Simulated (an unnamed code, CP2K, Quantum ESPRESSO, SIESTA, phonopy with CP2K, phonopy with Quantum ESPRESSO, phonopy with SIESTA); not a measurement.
# ZrSeS (P3m1): modes at Γ in several programs

Is this structure of ZrSeS (P3m1) stable at the zone centre, and do the programs agree?

Main program and level: unnamed code; DFT LDA, scalar-relativistic, plane waves, PAW (first level).

## Step 1: The starting structure

The cell holds 3 atoms: 1 Zr, 1 S and 1 Se. Cell: a = 3.750 Å, b = 3.750 Å, c = 20.000 Å, α = 90.0°, β = 90.0°, γ = 120.0°. Vacuum lies along c.

## Step 2: A probe with smearing

A cheap run with smearing and empty bands tells whether the crystal has a gap, which sets the smearing width and the k meshes later on.

Input file input.yaml:

```yaml
crystal:
  lattice:
    - [3.75, 0.0, 0.0]
    - [-1.875, 3.2476, 0.0]
    - [0.0, 0.0, 20.0]
  atoms:
    - { symbol: Zr, position: [0.0, 0.0, 0.5] }
    - { symbol: S, position: [0.333333, 0.666667, 0.575] }
    - { symbol: Se, position: [0.666667, 0.333333, 0.42] }
  periodic: [true, true, false]
kpoints:
  mp_grid: { grid: [6, 6, 1] }
hamiltonian:
  xc: lda
scf:
  occupations: { method: gaussian, width: 0.1 }
output:
  forces: true
  stress: true
  eigenvalues: true
```

The run is started by

```sh
$ dft run input.yaml --threads 2 --pin off --max-ram 5120MiB --backend cpu --events-out ev --progress --plain --runs-dir out
```

Numbers of over 12 decimals in the logs are rounded to 6 here.

Output:

```text
Warning: crystal.periodic: the lattice vector that does not repeat stood 0.000° off the slab's normal, 20.000 Å along it as the deck builds it. The run solves the slab on a vector along the normal, 30.000 Å long, with every atom where it was (on the deck's vector they left 16.90 Å outside them, and the widest stretch free of ions among them is 1.60 Å). A fractional position that the run reports is one of the run's ce [...]
Warning: the atoms were moved onto the symmetric positions of the space group found under crystal.symmetry.tolerance 1.0e-5 (fractional; no operation is sought that the atoms, as they stand in a round, miss by more than twice it, and no atom is moved by as much as it), and the run uses the moved positions. Before a round's move an operation carried an atom to 3.75e-6 Å from where it should land, the largest such dist [...]
[...]
E_core_change = 2.740961  (= ΣΔE_core)
  E_smearing   = -0.000000  (= −TS)
  E_closure    = -0.000000  (closes the sum)
  Σ components = -10334.322772   (vs F -10334.322772, Δ=0.00e0)
--- Forces (eV/Å), atoms counted from 1 ---
  atom   1  Zr     0.00000000    -0.00000000     0.93691196
  atom   2  S      0.00000000    -0.00000000    -1.37592047
  atom   3  Se     0.00000000     0.00000000     0.43810753
  max |Σ_I F_I| component: 9.01e-4 eV/Å
--- 2D stress c σ (N/m, compression-positive) ---
       -3.945126       0.000000       0.000000
        0.000000      -3.945126       0.000000
        0.000000       0.000000       0.000000
  P = ½ c Tr σ = -3.9451 N/m
--- Band table (eV; the first three rows and the last of 7) ---
  k-point 0: bands = [... 13 lower, -8.6633, -7.2342, -6.1835, -6.1835, -4.9289, -4.9289, -4.2989, -1.5797]
  k-point 1: bands = [... 13 lower, -8.5440, -7.6979, -6.8229, -6.7916, -4.9711, -4.2210, -3.8533, -2.3811]
  k-point 2: bands = [... 13 lower, -8.7191, -8.4846, -7.2190, -7.1749, -5.3840, -3.5974, -3.3373, -1.7222]
  k-point 6: bands = [... 13 lower, -9.4536, -8.1812, -8.1401, -8.0085, -4.1905, -3.6784, -3.5588, -1.6699]
[key lines of the parts left out:]
SCF converged after 9 iterations
Free energy (F): -10334.322772 eV
Fermi energy:    -5.874209 eV
```

Run time: 3.1 s. Hardware: 2 threads of Arm Neoverse V1, shared host; peak memory 0.46 GiB.

Worked out from the results:

* gap on the k-mesh: 0.6249 eV
* area per atom: 4.059 Å²

A gap of 0.62 eV opens on this mesh, so the crystal is taken as an insulator.

## Step 3: Rough relaxation

The start is far from rest, so a first relaxation with loose thresholds takes it most of the way.

Changes to input.yaml since step 2:

```diff
@@ -20 +20,6 @@
   eigenvalues: true
+relax:
+  adjacent_minimum: "off"
+  f_tol: 0.05
+  max_steps: 80
+  cell: { stress_2d_tol: 0.02 }
```

Output:

```text
[...]
Crystal: 3 atoms, lattice volume = 365.355 Å³
Basis set: ecut = 420 eV, 7157 PW (Γ)
Bands: 21, of which v1, the nominal top of the filled ones, is band 17 counted from 1 (16 counted from 0)
Symmetry: 6 space group operations
[...]
k-points: 7 of 36 (time reversal used)
[...]
SCF iter   1: F=—  HF=-10334.332057 eV  |F-HF|=—  |Δ(HF+E_count)|=         —  Δρ=2.77e-3  dr2=8.33e-2  ethr=1.77e-3  ⟨swp⟩=10.7  Hψ=1037  notcnv=0
[...]
SCF iter   9: F=-10334.322772 eV  HF=-10334.322772 eV  |F-HF|=1.77e-9  |Δ(HF+E_count)|=   3.91e-8  Δρ=1.35e-6  dr2=5.19e-9  ethr=2.94e-10  ⟨swp⟩=10.6  Hψ=824  notcnv=0
SCF 1 converged in 9 iterations: F = -10334.322772 eV  dr2 = 5.19e-9
[...]
0.000000       0.003697      -0.000000
       -0.000000      -0.000000       0.000000
  P = ½ c Tr σ = 0.0037 N/m
--- Band table (eV; the first three rows and the last of 7) ---
  k-point 0: bands = [... 13 lower, -8.9323, -7.2301, -5.9292, -5.9292, -4.7907, -4.7907, -3.9679, -1.1109]
  k-point 1: bands = [... 13 lower, -8.7977, -7.6190, -6.7293, -6.6217, -4.7966, -3.9613, -3.5273, -1.9745]
  k-point 2: bands = [... 13 lower, -8.8037, -8.7070, -7.1246, -7.0162, -5.2273, -3.2761, -3.0270, -1.2278]
  k-point 6: bands = [... 13 lower, -9.5083, -8.2623, -8.0468, -7.9726, -4.0140, -3.4375, -3.1885, -1.1933]
--- Relaxed structure (5 steps of the walk, 5 accepted, 1 SCFs on fresh bases) ---
  F+E_penalty+E_count = -10334.47867112 eV   max|allowed force component| = 2.455e-2 eV/Å   (the final SCF, on the basis selected at the relaxed cell)
  cell:  # Å, volume = 348.9451 Å³
    - [3.664819, 0.0, 0]
    - [-1.832410, 3.173827, 0]
    - [0, 0, 30.0]
  atoms:
    - { symbol: Zr, position: [0, 0, 0.334836] }
    - { symbol: S, position: [0.333333, 0.666667, 0.380809] }
    - { symbol: Se, position: [0.666667, 0.333333, 0.281021] }
[key lines of the parts left out:]
SCF converged after 9 iterations
Free energy (F): -10334.478671 eV
Fermi energy:    -5.667359 eV
```

Elapsed: 22 s, on 2 threads; peak memory 0.51 GiB; 42 s of CPU time.

The steps of the relaxation:

```csv
step,energy less that of the first step (eV),largest force component (eV/Å),volume (Å³)
1,0.0000,1.3756,365.36
2,-0.0582,1.1804,357.54
3,-0.1536,0.1044,352.84
4,-0.1561,0.0630,349.77
5,-0.1564,0.0247,348.95
6*,-0.1559,0.0245,348.95
```

Relaxation steps marked * repeat the geometry before them on a plane-wave basis chosen anew for their cell, so energy and pressure can jump there.

Forces are held to the 6 operations that the run works with; a distortion that breaks them can't arise in this run.

```csv
cell as run,before,after,change
a (Å),3.750,3.665,-2.3 %
b (Å),3.750,3.665,-2.3 %
```

The atoms that moved most (Å, along periodic axes as changes of fractional coordinates times the final cell, across vacuum about the mean position):

```csv
atom,dx,dy,dz,length
S2,0.000,0.000,-0.076,0.076
Zr1,0.000,0.000,0.045,0.045
Se3,0.000,0.000,0.031,0.031
```

Final coordinates:

```xyz
3
Lattice="3.6648 0.0000 0.0000 -1.8324 3.1738 0.0000 0.0000 0.0000 30.0000" Properties=species:S:1:pos:R:3
Zr    0.0000    0.0000   10.0451
S     0.0000    2.1159   11.4243
Se    1.8324    1.0579    8.4306
```

Worked out from the results:

* gap on the k-mesh: 0.5309 eV
* area per atom: 3.877 Å²

## Step 4: Relaxation

Harmonic phonons need atoms free of forces, and the cell at zero pressure is wanted, so the reference level first brings cell and atoms to rest.

Input file input.yaml:

```yaml
crystal:
  lattice:
    - [3.6648194852, 0.0, 0.0]
    - [-1.8324097426, 3.1738267745, 0.0]
    - [0.0, 0.0, 30.0]
  atoms:
    - { symbol: Zr, position: [0.0, 0.0, 0.3348364636] }
    - { symbol: S, position: [0.3333333333, 0.6666666667, 0.3808091763] }
    - { symbol: Se, position: [0.6666666667, 0.3333333333, 0.2810210268] }
  periodic: [true, true, false]
kpoints:
  mp_grid: { grid: [9, 9, 1] }
hamiltonian:
  xc: lda
scf:
  occupations: { method: gaussian, width: 0.02 }
output:
  forces: true
  stress: true
  eigenvalues: true
  write_density: true
  write_potential: true
  elf: true
  volumetric_format: npy
relax:
  adjacent_minimum: "off"
  f_tol: 0.005
  max_steps: 80
  cell: { stress_2d_tol: 0.02 }
```

Output:

```text
[...]
Crystal: 3 atoms, lattice volume = 348.945 Å³
Basis set: ecut = 420 eV, 6785 PW (Γ)
Bands: 21, of which v1, the nominal top of the filled ones, is band 17 counted from 1 (16 counted from 0)
Symmetry: 6 space group operations
[...]
k-points: 12 of 81 (time reversal used)
[...]
SCF iter   1: F=—  HF=-10334.506578 eV  |F-HF|=—  |Δ(HF+E_count)|=         —  Δρ=2.89e-3  dr2=7.59e-2  ethr=1.77e-3  ⟨swp⟩=14.2  Hψ=1946  notcnv=0
[...]
SCF iter   8: F=-10334.496872 eV  HF=-10334.496872 eV  |F-HF|=4.78e-8  |Δ(HF+E_count)|=   2.17e-7  Δρ=4.53e-6  dr2=3.48e-8  ethr=2.94e-10  ⟨swp⟩=18.3  Hψ=2587  notcnv=0
SCF 1 converged in 8 iterations: F = -10334.496872 eV  dr2 = 3.48e-8
[...]
relax step   1: F+E_penalty+E_count = -10334.49687172 eV  Δ(F+E_penalty+E_count) = +0.000e0 eV  max|allowed force component| = 4.590e-2 eV/Å  Δτ_max = 0.0000 Å  P = -0.133 N/m  Ω = 348.945 Å³  fix = [c, alpha, beta]  reactions: c -0.000 N/m  (8 SCF iters, dr2 threshold 1.00e-7 eV, accepted)
[...]
relax step   2: F+E_penalty+E_count = -10334.49685227 eV  Δ(F+E_penalty+E_count) = +1.945e-5 eV  max|allowed force component| = 9.133e-2 eV/Å  Δτ_max = 0.0137 Å  P = -0.122 N/m  Ω = 347.346 Å³  energy of the carried Pulay correction = +4.948e-5 eV  fix = [c, alpha, beta]  (7 SCF iters, dr2 threshold 1.32e-7 eV, rejected (line search))
[...]
relax step   4: F+E_penalty+E_count = -10334.49730606 eV  Δ(F+E_penalty+E_count) = -3.471e-5 eV  max|allowed force component| = 1.339e-3 eV/Å  Δτ_max = 0.0018 Å  P = +0.006 N/m  Ω = 347.478 Å³  energy of the carried Pulay correction = +4.536e-5 eV  fix = [c, alpha, beta]  reactions: c +0.000 N/m  (6 SCF iters, dr2 threshold 2.33e-8 eV, accepted)
[...]
relax step   5: F+E_penalty+E_count = -10334.49725962 eV  Δ(F+E_penalty+E_count) = +4.643e-5 eV  max|allowed force component| = 1.330e-3 eV/Å  Δτ_max = 0.0000 Å  P = +0.006 N/m  Ω = 347.478 Å³  fix = [c, alpha, beta]  reactions: c +0.000 N/m  stress off target by 6.01e-3 N/m on what of the cell is left free  SCF on the basis re-selected at this cell (its energy is not comparable with the rows above)  (9 SCF iters)
[...]
WARN: The output density's exchange-correlation potential varies sharply where the density is thin. Do not read a vacuum level from v_tot or v_xc, or from such a field of the output density. On a cell that repeats whose density bears no net charge and no dipole along the vacuum's axis use v_es (v_loc + v_h of the components); under efield.dipole_correction with no amplitude use v_es + v_field, which holds any externa [...]
SCF converged after 9 iterations
Free energy (F): -10334.497260 eV
[...]
Internal energy: -10334.497260 eV  (E = F + TS)
E sigma→0 (E₀):  -10334.497260 eV
Fermi energy:    -5.646587 eV
[...]
--- Forces (eV/Å), atoms counted from 1 ---
  atom   1  Zr     0.00000000    -0.00000000     0.00155153
  atom   2  S      0.00000000    -0.00000000     0.00026779
  atom   3  Se     0.00000000     0.00000000    -0.00108543
  max |Σ_I F_I| component: 7.34e-4 eV/Å
--- 2D stress c σ (N/m, compression-positive) ---
        0.006012       0.000000       0.000000
        0.000000       0.006012       0.000000
        0.000000       0.000000       0.000000
  P = ½ c Tr σ = 0.0060 N/m
--- Band table (eV; the first three rows and the last of 12) ---
  k-point 0: bands = [... 13 lower, -8.9104, -7.2461, -5.9103, -5.9103, -4.7676, -4.7676, -3.9698, -1.1011]
  k-point 1: bands = [... 13 lower, -8.8431, -7.0389, -6.7581, -6.3280, -4.6866, -4.2833, -3.7247, -1.7100]
  k-point 2: bands = [... 13 lower, -8.7190, -8.2830, -6.8159, -6.7274, -4.9393, -3.6429, -3.3483, -1.9507]
  k-point 11: bands = [... 13 lower, -9.5048, -8.2698, -8.0508, -7.9809, -3.9726, -3.4261, -3.1821, -1.1647]
--- Relaxed structure (4 steps of the walk, 3 accepted, 1 SCFs on fresh bases) ---
[...]
cell:  # Å, volume = 347.4784 Å³
    - [3.657110, -2.853265572719799e-19, 0]
    - [-1.828555, 3.167150, 0]
    - [0, 0, 30.0]
  atoms:
    - { symbol: Zr, position: [0, 0, 0.334891] }
    - { symbol: S, position: [0.333333, 0.666667, 0.380972] }
    - { symbol: Se, position: [0.666667, 0.333333, 0.280804] }
```

Wall time 31 s (2 threads); peak memory 0.52 GiB; 60 s of CPU time.

Relaxation path:

```csv
step,energy less that of the first step (eV),largest force component (eV/Å),volume (Å³)
1,0.0000,0.0459,348.95
2,0.0000,0.0913,347.35
3,-0.0004,0.0193,347.78
4,-0.0004,0.0013,347.48
5*,-0.0004,0.0013,347.48
```

Relaxation steps marked * repeat the geometry before them on a plane-wave basis chosen anew for their cell, so energy and pressure can jump there. Relaxation step 2 was tried and not accepted.

The run keeps the 6 symmetry operations that it works with, so distortions that break them were not tested.

```csv
cell as run,before,after,change
a (Å),3.665,3.657,-0.2 %
b (Å),3.665,3.657,-0.2 %
```

The relaxed structure:

```xyz
3
Lattice="3.6571 0.0000 0.0000 -1.8286 3.1671 0.0000 0.0000 0.0000 30.0000" Properties=species:S:1:pos:R:3
Zr    0.0000    0.0000   10.0467
S     0.0000    2.1114   11.4292
Se    1.8286    1.0557    8.4241
```

Numbers from this step:

```
gap on the k-mesh : 0.5282 eV
area per atom     : 3.861 Å²
```

## Step 5: Tight relaxation

Linear response wants forces and stress near zero, so the relaxation is tightened. Mesh or smearing change with it, which can move the cell a little.

input.yaml, the sections that differ from step 4:

```yaml
crystal:
  lattice:
    - [3.6571095058, 0.0, 0.0]
    - [-1.8285547529, 3.1671497364, 0.0]
    - [0.0, 0.0, 30.0]
  atoms:
    - { symbol: Zr, position: [0.0, 0.0, 0.3348910142] }
    - { symbol: S, position: [0.3333333333, 0.6666666667, 0.3809719818] }
    - { symbol: Se, position: [0.6666666667, 0.3333333333, 0.2808036707] }
  periodic: [true, true, false]
scf:
  occupations: { method: fixed }
relax:
  adjacent_minimum: "off"
  f_tol: 0.001
  max_steps: 60
  cell: { stress_2d_tol: 0.002 }
# kpoints, hamiltonian, output: as in step 4
```

Output:

```text
[...]
Crystal: 3 atoms, lattice volume = 347.478 Å³
Basis set: ecut = 420 eV, 6701 PW (Γ)
Bands: 21, of which v1, the nominal top of the filled ones, is band 17 counted from 1 (16 counted from 0)
Symmetry: 6 space group operations
[...]
k-points: 12 of 81 (time reversal used)
[...]
SCF iter   1: F=—  HF=-10334.507288 eV  |F-HF|=—  |Δ(HF+E_count)|=         —  Δρ=2.90e-3  dr2=7.82e-2  ethr=1.77e-3  ⟨swp⟩=6.8  Hψ=1353  notcnv=0  defer=22
[...]
SCF iter   8: F=-10334.497260 eV  HF=-10334.497260 eV  |F-HF|=5.25e-8  |Δ(HF+E_count)|=   1.19e-7  Δρ=4.21e-6  dr2=3.04e-8  ethr=2.94e-10  ⟨swp⟩=25.6  Hψ=3052  notcnv=0
SCF 1 converged in 8 iterations: F = -10334.497260 eV  dr2 = 3.04e-8
[...]
relax step   1: F+E_penalty+E_count = -10334.49725962 eV  Δ(F+E_penalty+E_count) = +0.000e0 eV  max|allowed force component| = 1.347e-3 eV/Å  Δτ_max = 0.0000 Å  P = +0.006 N/m  Ω = 347.478 Å³  fix = [c, alpha, beta]  reactions: c +0.000 N/m  (8 SCF iters, dr2 threshold 1.00e-7 eV, accepted)
[...]
relax step   2: F+E_penalty+E_count = -10334.49725863 eV  Δ(F+E_penalty+E_count) = +9.902e-7 eV  max|allowed force component| = 2.092e-3 eV/Å  Δτ_max = 0.0002 Å  P = -0.003 N/m  Ω = 347.511 Å³  energy of the carried Pulay correction = -1.023e-6 eV  fix = [c, alpha, beta]  reactions: c -0.000 N/m  (6 SCF iters, dr2 threshold 1.13e-10 eV, accepted)
[...]
relax step   4: F+E_penalty+E_count = -10334.49726062 eV  Δ(F+E_penalty+E_count) = -2.021e-6 eV  max|allowed force component| = 4.627e-4 eV/Å  Δτ_max = 0.0000 Å  P = -0.000 N/m  Ω = 347.519 Å³  fix = [c, alpha, beta]  reactions: c -0.000 N/m  stress off target by 2.17e-5 N/m on what of the cell is left free  SCF on the basis re-selected at this cell (its energy is not comparable with the rows above)  (9 SCF iters)
basis re-selected at this cell: Δ(F+E_penalty+E_count) = -2.021e-6 eV, ΔP = -0.000 N/m vs the last step (what re-selecting the basis moved, of the pressure what is left beyond the Pulay correction that the steps carried, after the strain that the cell walked since its last selection, with what the two solves' SCF thresholds leave and, on support functions, any second-order correction that the steps lacked; it is no m [...]
[...]
SCF converged after 9 iterations
Free energy (F): -10334.497261 eV
[...]
Internal energy: -10334.497261 eV  (E = F + TS)
E sigma→0 (E₀):  -10334.497261 eV
Fermi energy:    -5.910529 eV
[...]
--- Forces (eV/Å), atoms counted from 1 ---
  atom   1  Zr     0.00000000     0.00000000    -0.00004266
  atom   2  S      0.00000000     0.00000000     0.00070760
  atom   3  Se    -0.00000000     0.00000000     0.00006971
  max |Σ_I F_I| component: 7.35e-4 eV/Å
--- 2D stress c σ (N/m, compression-positive) ---
       -0.000022       0.000000      -0.000000
        0.000000      -0.000022      -0.000000
       -0.000000      -0.000000      -0.000000
  P = ½ c Tr σ = -0.0000 N/m
--- Band table (eV; the first three rows and the last of 12) ---
  k-point 0: bands = [... 13 lower, -8.9110, -7.2458, -5.9105, -5.9105, -4.7679, -4.7679, -3.9696, -1.1016]
  k-point 1: bands = [... 13 lower, -8.8436, -7.0389, -6.7581, -6.3281, -4.6869, -4.2837, -3.7245, -1.7103]
  k-point 2: bands = [... 13 lower, -8.7196, -8.2828, -6.8160, -6.7273, -4.9393, -3.6434, -3.3484, -1.9510]
  k-point 11: bands = [... 13 lower, -9.5044, -8.2696, -8.0506, -7.9808, -3.9734, -3.4266, -3.1823, -1.1654]
--- Relaxed structure (3 steps of the walk, 3 accepted, 1 SCFs on fresh bases) ---
[...]
cell:  # Å, volume = 347.5192 Å³
    - [3.657324, 0.0, 0]
    - [-1.828662, 3.167336, 0]
    - [0, 0, 30.0]
  atoms:
    - { symbol: Zr, position: [0, 0, 0.334893] }
    - { symbol: S, position: [0.333333, 0.666667, 0.380968] }
    - { symbol: Se, position: [0.666667, 0.333333, 0.280805] }
```

Run time: 25 s. Hardware: 2 threads; peak memory 0.52 GiB; 48 s of CPU time.

Little changed from the start: no atom moved by 0.005 Å and no cell edge by 0.1 %.

Worked out from the results:

```yaml
gap_on_the_k_mesh: 0.5288 eV
```

(Part 1 of 3 ends here.)

[Host names and launcher messages were left out of these logs when they were recorded.]

[Logs are printed without paths, hosts, clocks, repeated set-up lines and the standing remarks that a program may print on its own settings, such as how far it seeks lower states.]

[Hosts, paths, dates, database ids (printed as entryN), source tags and the programs' standing remarks are cut or masked in the printed files.]

[This study's Quantum ESPRESSO runs used version 7.5.]
